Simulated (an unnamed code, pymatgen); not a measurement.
**Powder indexing, worked**

The list is the powder pattern of one crystalline phase, taken with neutrons of λ = 2.52 Å (absorption by In left out). Its formula is TaIn.

Simulated with pymatgen: kinematic powder neutron diffraction, constant wavelength, bound coherent scattering lengths of natural elements, Lorentz factor 1/(sin² θ cos θ), nuclear scattering alone; no thermal factor. In this Laue class inequivalent planes fall at the same angle; a line is named by one strong member, which may differ between radiations. Listed are all lines between 10° and 90°.

```tsv
2θ (°)	I
29.662	7.9
58.110	7.2
61.013	100.0
61.585	32.9
71.947	79.5
79.696	4.7
```

Q: What are the crystal system, the lattice parameters and the possible space groups?

The lines index on hexagonal axes, where 1/d² = 4(h² + hk + k²)/(3a²) + l²/c². Least squares over the listed lines gives 4/(3a²) = 0.143975 and 1/c² = 0.004585 Å⁻².

```
2θ (°)  1/d² obs  hkl  1/d² calc
29.662   0.04127  003    0.04127
58.110   0.14856  101    0.14856
61.013   0.16232  012    0.16232
61.585   0.16507  006    0.16507
71.947   0.21734  104    0.21734
79.696   0.25861  015    0.25861
```

Cell: a = 3.0432 Å, c = 14.7676 Å; volume 118.4 Å³.

All indices obey -h+k+l=3n, so the lattice is rhombohedrally centred (R). The space group sets no further condition on zones or rows. Absences alone leave R3, R-3, R32, R3m and R-3m; intensities must choose among them.

In the model, 3 formula units of TaIn fill the cell, 19.7 Å³ a site, density 12.44 g/cm³.

The pattern was computed from this structure, TaIn, R-3m (no. 166):

```
site  atom    x    y    z
  3b    Ta  2/3  1/3  5/6
  3a    In    0    0    0
```

A made-up structure: cell and coordinates come from a r2SCAN relaxation of a made-up starting structure.

Run times and hardware (TaIn), all on 4 threads of Arm Neoverse N1, shared host:

| program | run | level | atoms | k-mesh | cutoff | wall time |
| --- | --- | --- | --- | --- | --- | --- |
| pymatgen | neutron powder pattern | – | – | – | – | 2.1 s |
| unnamed code | cell relaxation | r2SCAN | 2 | 8×8×8 | 500 eV | 63 s |

[Logs are printed without paths, hosts, clocks, repeated set-up lines and the standing remarks that a program may print on its own settings, such as how far it seeks lower states.]

[A formula made up here can match a known compound.]
